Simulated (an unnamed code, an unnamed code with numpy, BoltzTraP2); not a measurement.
**What limits the mobility in KLuS2 (invented, CuAu-ordered zincblende type)**

Aim: how strongly do carriers in KLuS2 (invented, CuAu-ordered zincblende type) couple to the lattice, and what mobility can be expected? The cell was relaxed beforehand at this level; its volume lies 19.2 % under that of the starting entry.

Method: DFT PBEsol, scalar-relativistic, plane waves, PAW, in the unnamed code.

### 1. The structure

Symmetry: P-4m2, No. 115, tetragonal system. The conventional cell has a = 4.171 Å, b = 4.171 Å, c = 7.337 Å, α = 90.00°, β = 90.00°, γ = 90.00°. K has 4 S at 3.05 Å nearest. Nearest to Lu lie 4 S at 2.54 Å. Nearest to S lie 2 Lu at 2.54 Å and 2 K at 3.05 Å. Farther neighbours and most contacts between anions are not listed.

Coordinates:

```cif
data_structure
_symmetry_space_group_name_H-M 'P 1'
_symmetry_Int_Tables_number 1
_cell_length_a 4.1711
_cell_length_b 4.1711
_cell_length_c 7.3366
_cell_angle_alpha 90.000
_cell_angle_beta 90.000
_cell_angle_gamma 90.000
_cell_volume 127.64
loop_
_atom_site_label
_atom_site_type_symbol
_atom_site_fract_x
_atom_site_fract_y
_atom_site_fract_z
_atom_site_occupancy
K1 K 0.00000 0.00000 0.00000 1
Lu2 Lu 0.50000 0.50000 0.50000 1
S3 S 0.00000 0.50000 0.30342 1
S4 S 0.50000 0.00000 0.69658 1
```

### 2. Tight relaxation

The runs that follow take small differences, which need a base closer to rest than an ordinary relaxation gives.

File input.yaml:

```yaml
crystal:
  lattice:
    - [4.1711429891, 0.0, 0.0]
    - [0.0, 4.1711429891, 0.0]
    - [0.0, 0.0, 7.3365618203]
  atoms:
    - { symbol: K, position: [0.0, 0.0, 0.0] }
    - { symbol: Lu, position: [0.5, 0.5, 0.5] }
    - { symbol: S, position: [0.0, 0.5, 0.3034168578] }
    - { symbol: S, position: [0.5, 0.0, 0.6965831422] }
kpoints:
  mp_grid: { grid: [6, 6, 4] }
hamiltonian:
  xc: pbesol
scf:
  occupations: { method: fixed }
output:
  forces: true
  stress: true
  eigenvalues: true
  write_density: true
  write_potential: true
  elf: true
  volumetric_format: npy
relax:
  adjacent_minimum: "off"
  f_tol: 0.001
  max_steps: 60
  cell: { stress_tol: 0.01 }
```

The run is started by

```sh
> dft run input.yaml --threads 2 --pin off --max-ram 5120MiB --backend cpu --events-out ev --progress --plain --runs-dir out
```

Numbers of over 12 decimals in the logs are rounded to 6 here.

What it wrote:

```text
Engine: dft, x86_64-unknown-linux-gnu
Pseudopotentials: kind: paw
Pseudopotential: K, paw, valence charge 9, recommended cutoff 420 eV (normal), K.paw
Pseudopotential: Lu, paw, valence charge 25, recommended cutoff 420 eV (normal), Lu.paw
Pseudopotential: S, paw, valence charge 6, recommended cutoff 420 eV (normal), S.paw
Functional definition: PBEsol
  exchange = pbesol_x
[...]
F+E_penalty+E_count = -17903.60245651 eV   max|allowed force component| = 8.140e-4 eV/Å   (the final SCF, on the basis selected at the relaxed cell)
  cell:  # Å, volume = 127.6805 Å³
    - [4.168852, 0, 0]
    - [0, 4.168852, 0.0]
    - [0, 0.0, 7.346690]
  atoms:
    - { symbol: K, position: [0, 0, 0] }
    - { symbol: Lu, position: [0.5, 0.5, 0.5] }
    - { symbol: S, position: [0, 0.5, 0.303482] }
    - { symbol: S, position: [0.5, 0, 0.696518] }
[key lines of the parts left out:]
SCF converged after 7 iterations
Free energy (F): -17903.602457 eV
Fermi energy:    3.908526 eV
P = ⅓ Tr σ = -0.0023 GPa (-0.023 kbar)
```

Run time: 21 s. Hardware: 2 threads of Intel Xeon Platinum 8488C (Sapphire Rapids), shared host; peak memory 0.5 GiB.

The steps of the relaxation:

```tsv
step	energy less that of the first step (eV)	largest force component (eV/Å)	pressure (GPa)	volume (Å³)
1	0.0000	0.0044	0.01	127.64
2	0.0000	0.0002	0.01	127.67
3	0.0000	0.0008	0.00	127.68
4*	0.0000	0.0008	0.00	127.68
```

Relaxation steps marked * repeat the geometry before them on a plane-wave basis chosen anew for their cell, so energy and pressure can jump there.

Forces are held to the 8 operations that the run works with; a distortion that breaks them can't arise in this run.

```tsv
conventional cell, symmetrised	before	after	change
a (Å)	4.171	4.169	-0.1 %
b (Å)	4.171	4.169	-0.1 %
c (Å)	7.337	7.347	+0.1 %
volume (Å³/atom)	31.91	31.92	+0.0 %
```

This step gave:

- free energy: -17903.6025 eV
- pressure: -0.002285 GPa
- energy per atom: -4475.9006 eV
- volume per atom: 31.92 Å³
- VBM k: 0, 0, 0
- CBM k: 0, 0, 0
- gap on the ground-state mesh: 2.915 eV
- direct gap on the ground-state mesh: 2.915 eV

### 3. Curvature at the band edges

Central differences along 13 directions give the curvature at each extremum. Two step lengths are used, which the caption names.

File input.yaml:

```yaml
crystal:
  lattice:
    - [4.1688519007, 0.0, 0.0]
    - [0.0, 4.1688519007, 0.0]
    - [0.0, 0.0, 7.3466902938]
  atoms:
    - { symbol: K, position: [0.0, 0.0, 0.0] }
    - { symbol: Lu, position: [0.5, 0.5, 0.5] }
    - { symbol: S, position: [0.0, 0.5, 0.303482107] }
    - { symbol: S, position: [0.5, 0.0, 0.696517893] }
kpoints:
  mp_grid: { grid: [6, 6, 4] }
hamiltonian:
  xc: pbesol
scf:
  occupations: { method: gaussian, width: 0.01 }
  n_extra_bands: 10
output:
  eigenvalues: true
  eigenstates:
    kpoints:
      - [0.0, 0.0, 0.0]
      - [0.005307947, 0.0, 0.0]
      - [0.0, 0.005307947, 0.0]
      - [0.0, 0.0, 0.009354097]
      - [0.003753285, 0.003753285, 0.0]
      - [0.003753285, -0.003753285, 0.0]
      - [0.003753285, 0.0, 0.006614345]
      - [0.003753285, 0.0, -0.006614345]
      [... 204 more points cut here ...]
checkpoint:
  read: start.run
  write: ck
  compress: false
  write_wavefunctions: false
  write_every: 100000
```

What it wrote:

```text
Warning: checkpoint.read: basis.xc_grid differs: saved 2, current 1 (points along each axis for each point of the dense box; where the key is left out runs that use forces, runs that use the stress, dielectric runs by a finite field, finite-displacement phonons, runs of phonons.displacement_patterns under a GGA or a meta-GGA, phonons by method: dfpt, dielectric runs by the response, runs on support functions, runs on [...]
[...]
--- Band table (eV; the first three rows and the last of 30) ---
  k-point 0: bands = [... 19 lower, 2.6743, 2.6743, 3.9085, 3.9085, 6.8237, 7.7659, 8.0000, 8.8978, ... 6 higher]
  k-point 1: bands = [... 19 lower, 2.6826, 2.6826, 3.8932, 3.8932, 7.0497, 7.9012, 8.0768, 8.9015, ... 6 higher]
  k-point 2: bands = [... 19 lower, 2.6911, 2.6911, 3.8777, 3.8777, 7.3218, 7.8625, 8.4726, 8.8932, ... 6 higher]
  k-point 29: bands = [... 19 lower, 2.6449, 3.3071, 3.3071, 3.3313, 6.9971, 6.9971, 8.3890, 8.9083, ... 6 higher]
[key lines of the parts left out:]
SCF converged after 2 iterations
Free energy (F): -17903.602566 eV
Fermi energy:    5.366115 eV
```

Elapsed: 30 s, on 2 threads; peak memory 0.73 GiB.

This step gave:

```yaml
free_energy: -17903.6026 eV
gap: 2.915 eV
least_direct_gap_at_the_extrema: 2.915 eV
```

Principal masses from central differences at 0.008 and 0.03 1/Å; none where several bands meet, where no mass tensor could be fitted or where the gap at the point is too small for a parabola. Band extrema:

```tsv
band	point	k1	k2	k3	valleys in the zone	degeneracy	E - E_VBM (eV)	direct gap there (eV)	m1 (m_e)	m2 (m_e)	m3 (m_e)	DOS mass of one valley (m_e)	conductivity mass (m_e)	non-parabolicity (1/eV)
conduction	Γ	0	0	0	1	1	2.915	2.915	0.386	0.386	0.647	0.459	0.446	-
conduction	A	-0.5	-0.5	-0.5	1	2	3.089	3.666	-	-	-	-	-	-
valence	Γ	0	0	0	1	2	0	2.915	-	-	-	-	-	-
valence	M	-0.5	-0.5	0	1	1	-0.2594	3.359	0.97	6.15	6.15	3.32	2.21	-
```

The refined gap is 2.915 eV, within a few meV of the value on the ground-state mesh. Spin–orbit coupling is left out, and with these heavy atoms it can move the edges and change the masses.

### 4. Deformation potentials

Levels of different cells share no zero. Differences between bands need none; single edges are taken against the potential at the nuclei and a deep semicore band.

This step: DFT PBEsol, scalar-relativistic, plane waves, PAW (unnamed code with numpy post-processing).

Numbers from this step:

```yaml
modulus_for_uniform_scaling_voigt: 31.3 GPa
conduction_volume_potential: -0.578 eV, from the deepest semicore band
valence_volume_potential: 2.194 eV, from the deepest semicore band
longitudinal_constants: 48.7, 48.7, 55.5 GPa, along x, y and z of the run's Cartesian frame, ions relaxed
effective_acoustic_potentials: 0.74, 3.47 eV, electrons and holes, as the scattering model takes them: the volume part, with a shear part where a uniaxial potential or b and d were obtained; below cubic symmetry the r.m.s. over the strain directions that were run, each counted once
bulk_modulus: 30.3 GPa
volume_deformation_potential_of_the_gap: -2.773 eV, dE_gap/dlnV
pressure_coefficient_of_the_gap: 79.3 meV/GPa
```

Central differences at +-0.005; hydro per unit volume strain; mean over a degenerate set; potential at the nuclei: smooth potential under a Gaussian of 0.2 Å, mean over atoms; neither reference gives absolute potentials. Deformation, by row:

```tsv
strain	band	point	kx (Å⁻¹)	ky (Å⁻¹)	kz (Å⁻¹)	dE/d(strain), from the electrostatic potential at the nuclei (eV)	the same from the deepest semicore band (eV)	lowest branch less the mean (eV)	highest branch less the mean (eV)
hydro	conduction	Γ	0	0	0	-1.128	-0.578	-	-
hydro	conduction	A	-0.754	-0.754	-0.428	2.065	2.614	0	0
hydro	valence	Γ	0	0	0	1.645	2.194	0	0
xx	conduction	Γ	0	0	0	-1.538	-0.372	-	-
xx	conduction	A	-0.754	-0.754	-0.428	1.464	2.63	-1.221	1.221
xx	valence	Γ	0	0	0	0.51	1.676	-3.285	3.285
zz	conduction	Γ	0	0	0	-0.307	-0.98	-	-
zz	conduction	A	-0.754	-0.754	-0.428	3.265	2.592	0	0
zz	valence	Γ	0	0	0	3.917	3.244	0	0
```

One per cent more volume, by uniform scaling, moves the gap of 2.92 eV by -28 meV.

### 5. Linear response at Γ

Polar scattering is set by the two dielectric constants and the longitudinal optical modes, which linear response at the zone centre gives.

This step: DFT PBEsol, scalar-relativistic, plane waves, PAW (unnamed code).

input.yaml, the sections that differ from step 3:

```yaml
scf:
  occupations: { method: fixed }
output:
  eigenvalues: true
phonons:
  method: dfpt
  dielectric: true
  rigid_motions: translations
# crystal, kpoints, hamiltonian: as in step 3
# checkpoint: removed
```

What it wrote:

```text
[...]
Crystal: 4 atoms, lattice volume = 127.681 Å³
Basis set: ecut = 420 eV, 2465 PW (Γ), exchange–correlation on 60×60×100 points (8 copies of the dense FFT grid, shifted against one another)
Bands: 28, of which v1, the nominal top of the filled ones, is band 23 counted from 1 (22 counted from 0)
Symmetry: 8 space group operations
k-points: 76 of 144 (irreducible under 1 space group operation, time reversal used)
[...]
optical modes at Γ + LO–TO along q̂ = [1.0000, 0.0000, 0.0000]:
      ω (cm⁻¹)  modes    IR ((D/Å)²/amu)
[...]
optical modes at Γ + LO–TO along q̂ = [0.0000, 1.0000, 0.0000]:
      ω (cm⁻¹)  modes    IR ((D/Å)²/amu)
[...]
optical modes at Γ + LO–TO along q̂ = [0.0000, 0.0000, 1.0000]:
      ω (cm⁻¹)  modes    IR ((D/Å)²/amu)
[...]
171.82      1             0.5870
        268.37      1             0.0000
        279.41      2            14.8922
        313.73      1             4.4721
[key lines of the parts left out:]
SCF converged after 11 iterations
Free energy (F): -17903.602457 eV
Fermi energy:    3.908526 eV
```

Wall time 2.4 min (2 threads); peak memory 1.5 GiB.

Numbers from this step:

```yaml
free_energy: -17903.6025 eV
point_group: -42m
```

ε∞:

```
3.81 0.00 0.00
0.00 3.81 0.00
0.00 0.00 3.19
```

ε₀ (ions relaxed, fixed cell):

```
6.40 0.00 0.00
0.00 6.40 0.00
0.00 0.00 4.85
```

Born charge (rows field, columns displacement) (e), principal values of the symmetric part by kind of site:

```tsv
atom	atoms with these values	low	middle	high	mean
K1	1	0.94	0.94	1.61	1.16
Lu2	1	1.41	3.04	3.04	2.50
S3	2	-2.90	-1.51	-1.09	-1.83
```

In full for S3:

```
-2.90  0.00  0.00
 0.00 -1.09  0.00
 0.00  0.00 -1.51
```

Transverse modes. Lines of the infrared spectrum (strongest = 100):

```tsv
position (cm⁻¹)	label	IR intensity ((D/A)^2/amu), degenerate modes summed, relative
52	E	0.2
147	E	16
158	B2	8.3
268	A1	0.0
276	B2	26
279	E	100
```

No LO-TO term; unit eigenvectors of the mass-weighted matrix. The modes at Γ (shares of kinetic energy by element, %):

```tsv
mode	frequency (cm⁻¹)	symmetry	K %	Lu %	S %
1	0.0	-	14	63	23
2	0.0	-	14	63	23
3	0.0	-	14	63	23
4	52.5	E	52	20	28
5	52.5	E	52	20	28
6	146.9	E	34	0	66
7	146.9	E	34	0	66
8	158.2	B2	85	14	1
9	268.4	A1	0	0	100
10	276.5	B2	1	23	76
11	279.4	E	0	17	83
12	279.4	E	0	17	83
```

Displacements in mode 5 (52.5 cm⁻¹), the largest set to 1:
```
K1   1.00  0.02  0.00
Lu2 -0.29 -0.01  0.00
S3  -0.34  0.02  0.00
S4   0.73 -0.01  0.00
```

Displacements in mode 9 (268.4 cm⁻¹), the largest set to 1:
```
K1   0.00  0.00  0.00
Lu2  0.00  0.00  0.00
S3   0.00  0.00  1.00
S4   0.00  0.00 -1.00
```

The ions raise the dielectric constant from 3.60 to 5.88, as means over the axes. At Γ itself the modes leave out the LO-TO term; with it the longitudinal polar modes lie above their transverse partners.

### 6. Models fed with these numbers

The masses and dielectric data now enter closed formulas: Feynman's polaron for polar coupling, and, with the potentials and the stiffness, relaxation times for acoustic, polar and impurity scattering.

This step: DFT PBEsol, scalar-relativistic, plane waves, PAW (unnamed code with numpy post-processing).

Parabolic valleys; elastic rates added, polar scattering with in-scattering (Rode's ladder). Electrons at 300 K, model:

```tsv
n = N_ionised (cm^-3)	mobility (cm²/Vs)	|S| (uV/K)	conductivity (S/cm)	power factor (uW/cm K²)
1.00e15	75	951	0.012	0.0109
1.00e16	73.2	755	0.117	0.0668
1.00e17	65.4	564	1.05	0.334
1.00e18	49.8	384	7.98	1.18
1.00e19	39.3	207	63	2.7
1.00e20	34.1	73	547	2.9
```

Isotropic Froehlich model, one effective LO mode; binding, v, w, mass and radius near 0 K, while the mobility takes v and w at 300 K. Polarons, by row:

```tsv
carrier	Froehlich alpha	alpha hw (meV)	Feynman binding energy (meV)	v	w	model mass v²/w² (band masses)	radius (Å)	Hellwarth mobility at 300 K (cm²/Vs)
electron	1.4	51.5	52.8	3.11	2.76	1.27	32	45.1
hole	4.43	163	176	3.78	2.21	2.91	5.24	0.918
```

300 K, model. Mobility, electron, mobility against carriers:

```tsv
carriers (cm^-3)	mobility, electron, mobility (cm²/Vs)
1.0e15	75
1.0e16	73.2
1.0e17	65.4
1.0e18	49.8
1.0e19	39.3
1.0e20	34.1
```

Models at n = N_ionised = 1e16 cm^-3; no intervalley or optical deformation scattering. Electron mobility against temperature; values in cm²/Vs:

```tsv
temperature (K)	Hellwarth polaron	acoustic	polar optical	impurity	total
100	399	2.1e5	2010	3490	1010
150	130	1.2e5	417	5500	341
200	76.1	75400	179	7700	163
300	45.1	41000	75.5	12500	73.2
400	34.6	26600	50	17900	49.3
500	29.3	19100	39.7	23600	39.3
700	23.7	11500	30.6	36100	30.4
```

Models at n = N_ionised = 1e16 cm^-3; no intervalley or optical deformation scattering. Hole mobility, Hellwarth polaron against temperature:

```tsv
temperature (K)	hole mobility, Hellwarth polaron (cm²/Vs)
100	7.78
150	2.48
200	1.46
300	0.918
400	0.759
500	0.685
700	0.61
```

Formulas: α = (e²/4πε₀ħ)(1/ε∞ − 1/ε₀)√(m/2ħω) with the density-of-states mass of one valley; Feynman's variational v and w at temperature (Ōsaka), with Hellwarth's mobility on the conductivity mass; acoustic rate ∝ D² kT g(E)/C; Brooks–Herring impurities; elastic rates added at each energy, and the polar term solved with its in-scattering on Rode's ladder of energies E ± ħω; hydrogenic level 13.6 eV · m/ε₀² on the conductivity mass. The relaxation-time rows were computed again from the same inputs, since a first pass had left out the in-scattering and read low.

The models took:

| Item | Value |
| --- | --- |
| masses from | DFT PBEsol, scalar-relativistic, plane waves, PAW  |
| coupling from | DFT PBEsol, scalar-relativistic, plane waves, PAW  |
| ε∞ | 3.602  |
| ε static | 5.883  |
| LO energy | 36.75 meV, effective (Hellwarth-Biaggio B) |
| longitudinal modulus | 51 GPa |
| potential reference | deepest semicore band  |
| electron DOS mass | 0.459 m_e, one valley and band |
| electron conductivity mass | 0.446 m_e |
| electron valleys or bands | 1  |
| electron deformation potential | 0.74 eV (0.5 at least) |
| hole DOS mass | 4.57 m_e, one valley and band |
| hole conductivity mass | 3.23 m_e |
| hole valleys or bands | 2  |

### 7. Results

| Item | Value |
| --- | --- |
| electron polaron | α = 1.4, binding 52.8 meV, Hellwarth mobility (polar modes) 45.1 cm²/Vs at 300 K |
| hole polaron | α = 4.43, binding 176 meV, Hellwarth mobility (polar modes) 0.918 cm²/Vs at 300 K |
| electron mobility, model, 300 K, 1e17 cm⁻³ | 65.4 cm²/Vs |

What this shows: The relaxation-time mobilities include in-scattering, computed again from the inputs after a first pass without it. Both carriers couple with intermediate strength, and form large polarons of raised mass. No relaxation-time mobility is given for the hole: its polar coupling is too strong for a scattering picture. The continuum model cannot tell whether a carrier traps itself on a few atoms, as holes do in many halides and oxides. Two models stand side by side: the polaron model dresses the carrier and counts polar modes alone, while the relaxation-time model keeps the bare mass and adds acoustic and impurity scattering, so their mobilities need not agree. Hellwarth's formula also reads low where kT is well under the phonon energy, by about 3kT/2ħω. For electrons at 300 K and 1e16 cm⁻³ the polar optical scattering limits the model's mobility. The pressure coefficient in the table follows from the strain along each axis, since pressure strains this cell unevenly. These are closed-form models on parabolic, isotropic bands, good for trends. They leave out intervalley, optical deformation and piezoelectric scattering, so where polar coupling is weak the mobilities can be several times too high, for holes up to ten times. Semilocal functionals usually give gaps that are too small, and light masses that are too light along with them. Spin–orbit coupling is left out, which can shift and split bands of the heavier elements. The structure was built on a prototype and is not known to exist; its stability against other structures was not tested. Below cubic symmetry pressure strains the axes unequally, so the pressure coefficient is built from the potentials along the axes and differs from −a/B.

[Launcher and loader lines and one remark on files are left out of these logs.]

[Logs are printed without paths, hosts, clocks, repeated set-up lines and the standing remarks that a program may print on its own settings, such as how far it seeks lower states.]

[Hosts, paths, dates, database ids (printed as entryN), source tags and the programs' standing remarks are cut or masked in the printed files.]
